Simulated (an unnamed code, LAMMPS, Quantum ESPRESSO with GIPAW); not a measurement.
# B10O15: from melt to NMR spectrum, part 2 of 3

LAMMPS, the unnamed code and Quantum ESPRESSO with GIPAW; PBE.

So far: Melt and quench; DFT relaxation.

### Step 3. Field gradients

Nuclei with spin above ½ feel the field gradient, which sets the width and offset of their lines. It is a ground-state property, so one SCF run gives it.

This step: DFT, PBE, plane waves, PAW, scalar-relativistic, field gradients; PAW set soft_1, on the relaxed atoms.

input.yaml

```yaml
crystal:
  lattice:
    - [5.97165195, -0.10488367, 0.86070022]
    - [-0.10488367, 7.46034191, -1.898273]
    - [0.86070022, -1.898273, 8.23415641]
  atoms:
    - { symbol: B, position: [0.63099601, 0.38345716, 0.07222675] }
    - { symbol: B, position: [0.87262614, 0.88202312, 0.51144696] }
[... 17 atom lines left out ...]
    - { symbol: O, position: [0.77202009, 0.03175604, 0.67695049] }
    - { symbol: O, position: [0.22533565, 0.19352817, 0.53752912] }
    - { symbol: O, position: [0.76174135, 0.73089744, 0.39855518] }
    - { symbol: O, position: [0.80554993, 0.29981007, 0.09504493] }
    - { symbol: O, position: [0.54759413, 0.57532934, 0.17286432] }
    - { symbol: O, position: [0.38827882, 0.95321768, 0.77248114] }
  symmetry: { detect: false }
kpoints:
  mp_grid: { grid: [2, 2, 2] }
scf:
  occupations: { method: fixed }
hamiltonian:
  xc: pbe
  pseudopotentials: { kind: paw, frozen_core: stored, paw: { folder: soft_1 } }
output:
  forces: true
  stress: true
  efg: { quadrupole_moments_barn: { B: 0.04059, O: -0.02558 } }
  write_density: true
  write_potential: true
  elf: true
  volumetric_format: npy
```

Run with:

```bash
$ dft run input.yaml --threads 4 --pin off --max-ram 14336MiB --backend cpu --events-out ev --progress --plain --runs-dir out
```

What it wrote:

```text
[... set-up, SCF cycles and energies left out ...]
--- PAW observables at the nuclei: V_zz in 10²¹ V/m², potentials from the cell's mean, atoms counted from 1 ---
  atom   1  B  V_zz =    +2.296894   η = 0.2680   by run symmetry: not_imposed   C_q = +2.2543 MHz
            electrostatic potential = -316.041678 V   contact ρ = none
  atom   2  B  V_zz =    +2.708857   η = 0.0886   by run symmetry: not_imposed   C_q = +2.6586 MHz
            electrostatic potential = -316.177910 V   contact ρ = none
  atom   3  B  V_zz =    +2.355413   η = 0.0211   by run symmetry: not_imposed   C_q = +2.3117 MHz
            electrostatic potential = -316.326122 V   contact ρ = none
  atom   4  B  V_zz =    +2.363015   η = 0.0503   by run symmetry: not_imposed   C_q = +2.3192 MHz
            electrostatic potential = -316.199642 V   contact ρ = none
  atom   5  B  V_zz =    +2.556117   η = 0.0755   by run symmetry: not_imposed   C_q = +2.5087 MHz
            electrostatic potential = -316.289665 V   contact ρ = none
  atom   6  B  V_zz =    +2.613993   η = 0.0293   by run symmetry: not_imposed   C_q = +2.5655 MHz
            electrostatic potential = -316.192039 V   contact ρ = none
  atom   7  B  V_zz =    +2.596991   η = 0.0654   by run symmetry: not_imposed   C_q = +2.5488 MHz
            electrostatic potential = -316.262701 V   contact ρ = none
  atom   8  B  V_zz =    +2.328266   η = 0.2253   by run symmetry: not_imposed   C_q = +2.2851 MHz
            electrostatic potential = -316.116560 V   contact ρ = none
  atom   9  B  V_zz =    +2.333930   η = 0.0774   by run symmetry: not_imposed   C_q = +2.2907 MHz
            electrostatic potential = -316.252815 V   contact ρ = none
  atom  10  B  V_zz =    +2.541680   η = 0.1126   by run symmetry: not_imposed   C_q = +2.4946 MHz
            electrostatic potential = -316.211870 V   contact ρ = none
  atom  11  O  V_zz =   +10.684556   η = 0.6864   by run symmetry: not_imposed   C_q = -6.6086 MHz
            electrostatic potential = -615.291945 V   contact ρ = none
  atom  12  O  V_zz =   +10.599328   η = 0.2794   by run symmetry: not_imposed   C_q = -6.5559 MHz
            electrostatic potential = -615.381189 V   contact ρ = none
  atom  13  O  V_zz =   +10.252902   η = 0.6925   by run symmetry: not_imposed   C_q = -6.3416 MHz
            electrostatic potential = -615.359708 V   contact ρ = none
  atom  14  O  V_zz =   +10.301094   η = 0.2348   by run symmetry: not_imposed   C_q = -6.3714 MHz
            electrostatic potential = -615.458814 V   contact ρ = none
  atom  15  O  V_zz =   +10.511953   η = 0.6439   by run symmetry: not_imposed   C_q = -6.5019 MHz
            electrostatic potential = -615.398447 V   contact ρ = none
  atom  16  O  V_zz =   +10.327796   η = 0.4084   by run symmetry: not_imposed   C_q = -6.3880 MHz
            electrostatic potential = -615.306250 V   contact ρ = none
  atom  17  O  V_zz =   +11.339392   η = 0.4222   by run symmetry: not_imposed   C_q = -7.0137 MHz
            electrostatic potential = -615.275928 V   contact ρ = none
  atom  18  O  V_zz =    +9.969207   η = 0.4850   by run symmetry: not_imposed   C_q = -6.1662 MHz
            electrostatic potential = -615.334156 V   contact ρ = none
  atom  19  O  V_zz =   +10.421718   η = 0.4346   by run symmetry: not_imposed   C_q = -6.4461 MHz
            electrostatic potential = -615.391292 V   contact ρ = none
  atom  20  O  V_zz =   +10.428538   η = 0.7003   by run symmetry: not_imposed   C_q = -6.4503 MHz
            electrostatic potential = -615.202236 V   contact ρ = none
  atom  21  O  V_zz =   +10.135249   η = 0.6252   by run symmetry: not_imposed   C_q = -6.2689 MHz
            electrostatic potential = -615.313602 V   contact ρ = none
  atom  22  O  V_zz =    +9.938246   η = 0.7180   by run symmetry: not_imposed   C_q = -6.1470 MHz
            electrostatic potential = -615.341513 V   contact ρ = none
  atom  23  O  V_zz =   +12.291035   η = 0.7408   by run symmetry: not_imposed   C_q = -7.6023 MHz
            electrostatic potential = -615.168689 V   contact ρ = none
  atom  24  O  V_zz =   +10.348219   η = 0.7313   by run symmetry: not_imposed   C_q = -6.4006 MHz
            electrostatic potential = -615.309112 V   contact ρ = none
  atom  25  O  V_zz =    +9.751423   η = 0.6996   by run symmetry: not_imposed   C_q = -6.0315 MHz
            electrostatic potential = -615.196740 V   contact ρ = none
--- Band table (eV; the first three rows and the last of 8) ---
[...]
```

Run time: 4.8 s. Hardware: 4 threads of Arm Neoverse V2, shared host; peak memory 0.94 GiB.

The largest coupling is 7.6 MHz, on O23 (bridging B-O-B).

Electrostatic potential energy in the bc plane at fractional x = 0.772, with atoms of B and O within 0.2 Å of it. With pseudopotentials it is smooth inside the atoms' cores, unlike the true potential.

Values in eV, 12 rows by 16 columns, each cell a mean:
```
  7   7   6   5   4   2   3   5   6   7   7   7   7   7   7   7
  6   6   6   6   6   6   6   7   7   7   7   7   7   7   7   7
 -1  -6   3   6   7   7   7   7   5   1   5   7   7   7   7   6
-35 -32  -1   7   7   7   6   1 -21 -24   0   7   7   6   5 -12
-25  -7   6   7   6   4  -4 -14 -16  -2   6   6   5   2  -4 -22
  3   6   7   6   3 -13 -34 -34 -10   4   6   5   0  -9 -18  -6
  5   7   7   6   1 -14 -22  -9   2   6   2 -21 -32 -15  -2   2
  7   7   7   6   4   2   3   5   7   6 -15 -34 -25  -1   4   6
  7   7   6   5   4   4   5   6   7   6   1  -3   1   4   6   7
  7   6   5   3  -2  -9  -1   5   6   5   4   3   4   6   7   7
  7   6   5  -4 -31 -36 -13   1   4   6   6   6   6   7   7   7
  7   7   6  -4 -20 -14  -4   1   5   6   7   7   7   7   7   7
```
Columns run along b (7.7 Å; values clipped at the 3rd and 97th percentile), rows up along c (8.5 Å). Atoms in or near the plane, at fractional coordinates: B at (0.41, 0.51), O at (0.03, 0.68), O at (0.73, 0.40), O at (0.30, 0.10).

Valence density in the bc plane at fractional x = 0.772, with atoms of B and O within 0.2 Å of it. It is the smooth field of the valence electrons, not physical close to the nuclei.

Ten steps, logarithmic in the rise over the least value, from '0' (0.0 e/Å³) to '9' (7.6 e/Å³), each cell a mean:
```
000123321000000000000
000111110000000000000
000111100000000000000
112110000001111000000
344310000012332100001
676420000135653100013
997410001357753100136
996310002467742000258
874100013566421001357
531000134554210012456
210001244443101234444
100012344431113566532
000012344321136887421
000012333211258996310
000011222111368974210
000001221101356642100
000001221101234321000
000012333211122210000
000124665311111100000
000146886421110000000
000258986321100000000
001368874211000000000
001246543110000000000
```
Columns run along b (7.7 Å), rows up along c (8.5 Å). Atoms in or near the plane, at fractional coordinates: B at (0.41, 0.51), O at (0.03, 0.68), O at (0.73, 0.40), O at (0.30, 0.10).

### Step 4. The SCF step for GIPAW

The magnetic response is built on the occupied wave functions of its own program, converged tightly since errors pass straight into the currents.

A patched development version of Quantum ESPRESSO. The PAW files were made with ld1.x from the pslibrary 1.0.0 recipes, with GIPAW reconstruction switched on.

scf.in

```
&control
  calculation = 'scf'
  prefix = 'x'
  outdir = './tmp/'
  pseudo_dir = './'
/
&system
  ibrav = 0
  nat = 25
  ntyp = 2
  ecutwfc = 50
  ecutrho = 330
  nbnd = 60
  nosym = .true.
/
&electrons
  conv_thr = 1.0d-09
  mixing_beta = 0.7
  electron_maxstep = 100
/
ATOMIC_SPECIES
  B 10.810 B.pbe-n-kjpaw_psl.1.0.0-gipaw.UPF
  O 15.999 O.pbe-n-kjpaw_psl.1.0.0-gipaw.UPF
CELL_PARAMETERS angstrom
  5.97165195 -0.10488367 0.86070022
  -0.10488367 7.46034191 -1.89827300
  0.86070022 -1.89827300 8.23415641
ATOMIC_POSITIONS crystal
  B 0.63099601 0.38345716 0.07222675
  B 0.87262614 0.88202312 0.51144696
  B 0.27725102 0.99494085 0.45246849
  B 0.36054261 0.35151975 0.56592172
  B 0.59853125 0.73868817 0.31481421
  B 0.56101718 0.08311644 0.79730247
  B 0.18101188 0.96642366 0.89250312
  B 0.95737619 0.26027116 0.17164464
  B 0.79792254 0.41416861 0.51191932
  B 0.04832883 0.62988883 0.71638450
  O 0.26070347 0.53713444 0.65314514
  O 0.12847482 0.11871531 0.06447630
  O 0.10559652 0.86801628 0.44718681
  O 0.96066435 0.35916653 0.35240724
  O 0.49695046 0.91957835 0.37031684
  O 0.84859449 0.54743181 0.67223707
  O 0.59270791 0.32621401 0.50838148
  O 0.02621491 0.82429977 0.84306756
  O 0.52210044 0.26948502 0.93761321
  O 0.77202009 0.03175604 0.67695049
  O 0.22533565 0.19352817 0.53752912
  O 0.76174135 0.73089744 0.39855518
  O 0.80554993 0.29981007 0.09504493
  O 0.54759413 0.57532934 0.17286432
  O 0.38827882 0.95321768 0.77248114
K_POINTS automatic
  2 2 2 1 1 1
```

Run with:

```bash
$ mpirun -np 4 pw.x -nk 2 -in scf.in > scf.out
```

What it wrote:

```text
bravais-lattice index     =            0
     lattice parameter (alat)  =      11.4031  a.u.
     unit-cell volume          =    2294.7261 (a.u.)^3
     number of atoms/cell      =           25
     number of atomic types    =            2
     number of electrons       =       120.00
     number of Kohn-Sham states=           60
     kinetic-energy cutoff     =      50.0000  Ry
     charge density cutoff     =     330.0000  Ry
     scf convergence threshold =      1.0E-09
     mixing beta               =       0.7000
     number of iterations used =            8  plain     mixing
     Exchange-correlation= SLA-PW-PBX-PBC
                           (   1   4   3   4   0   0   0)
[...]
B                 3.00    10.81000     B ( 1.00)
     O                 6.00    15.99900     O ( 1.00)

     No symmetry found
[...]
number of k points=     4
[...]
Dense  grid:   232311 G-vectors     FFT dimensions: (  72,  90,  96)

     Smooth grid:   109543 G-vectors     FFT dimensions: (  54,  72,  75)

     Check: negative core charge=   -0.000004

     Initial potential from superposition of free atoms

     starting charge     119.9972, renormalised to     120.0000
     Starting wfcs are  100 randomized atomic wfcs

     Self-consistent Calculation

     iteration #  1     ecut=    50.00 Ry     beta= 0.70
     Davidson diagonalization with overlap
     ethr =  1.00E-02,  avg # of iterations =  2.0

     negative rho (up, down):  1.898E-04 0.000E+00

     total energy              =    -738.75407938 Ry
     estimated scf accuracy    <       4.92532441 Ry

     iteration #  2     ecut=    50.00 Ry     beta= 0.70
     Davidson diagonalization with overlap
     ethr =  4.10E-03,  avg # of iterations =  5.0

     negative rho (up, down):  1.854E-04 0.000E+00

     total energy              =    -741.24248598 Ry
     estimated scf accuracy    <       1.44182685 Ry

     iteration #  3     ecut=    50.00 Ry     beta= 0.70
     Davidson diagonalization with overlap
     ethr =  1.20E-03,  avg # of iterations =  3.0

     negative rho (up, down):  1.265E-05 0.000E+00

     total energy              =    -741.40362976 Ry
     estimated scf accuracy    <       0.34999264 Ry

     iteration #  4     ecut=    50.00 Ry     beta= 0.70
     Davidson diagonalization with overlap
     ethr =  2.92E-04,  avg # of iterations =  6.2

     negative rho (up, down):  3.736E-04 0.000E+00

     total energy              =    -741.65720170 Ry
     estimated scf accuracy    <       0.09340383 Ry

     iteration #  5     ecut=    50.00 Ry     beta= 0.70
     Davidson diagonalization with overlap
     ethr =  7.78E-05,  avg # of iterations =  3.5

     negative rho (up, down):  4.061E-04 0.000E+00

     total energy              =    -741.68535479 Ry
     estimated scf accuracy    <       0.00334705 Ry

     iteration #  6     ecut=    50.00 Ry     beta= 0.70
     Davidson diagonalization with overlap
     ethr =  2.79E-06,  avg # of iterations = 14.0

     negative rho (up, down):  4.213E-04 0.000E+00

     total energy              =    -741.70306522 Ry
     estimated scf accuracy    <       0.00517366 Ry

[...]
total energy              =    -741.70198003 Ry
[...]
iteration # 29     ecut=    50.00 Ry     beta= 0.70
     Davidson diagonalization with overlap
     ethr =  2.10E-12,  avg # of iterations =  3.8

     negative rho (up, down):  5.774E-04 0.000E+00

     total energy              =    -741.70198003 Ry
     estimated scf accuracy    <          1.8E-09 Ry

     iteration # 30     ecut=    50.00 Ry     beta= 0.70
     Davidson diagonalization with overlap
     ethr =  1.52E-12,  avg # of iterations =  3.2

     negative rho (up, down):  5.774E-04 0.000E+00

     total energy              =    -741.70198003 Ry
     estimated scf accuracy    <          1.3E-09 Ry

     iteration # 31     ecut=    50.00 Ry     beta= 0.70
     Davidson diagonalization with overlap
     ethr =  1.08E-12,  avg # of iterations =  2.8

     negative rho (up, down):  5.773E-04 0.000E+00

     End of self-consistent calculation
     [one-electron energies left out]

!    total energy              =    -741.70198003 Ry
     total all-electron energy =     -2756.798730 Ry
     estimated scf accuracy    <          6.1E-10 Ry

     The total energy is the sum of the following terms:
     one-electron contribution =    -469.22699099 Ry
     hartree contribution      =     287.85229269 Ry
     xc contribution           =    -142.57891331 Ry
     ewald contribution        =    -222.01690689 Ry
     one-center paw contrib.   =    -195.73146153 Ry

     convergence has been achieved in  31 iterations
[...]
JOB DONE.
```

[end of part 2 of 3]

[Banner, clock, file and message-heading lines were taken out of the pw.x and gipaw.x logs.]

[Logs are printed without paths, hosts, clocks, repeated set-up lines and the standing remarks that a program may print on its own settings, such as how far it seeks lower states.]

[Hosts, paths, dates, database ids (printed as entryN), source tags and the programs' standing remarks are cut or masked in the printed files.]

[Where a shifted k mesh is named, it is that of the shielding runs; field gradients and relaxations by the unnamed code can have run on the unshifted mesh.]

[This study's Quantum ESPRESSO runs used a patched development version (8.0dev).]
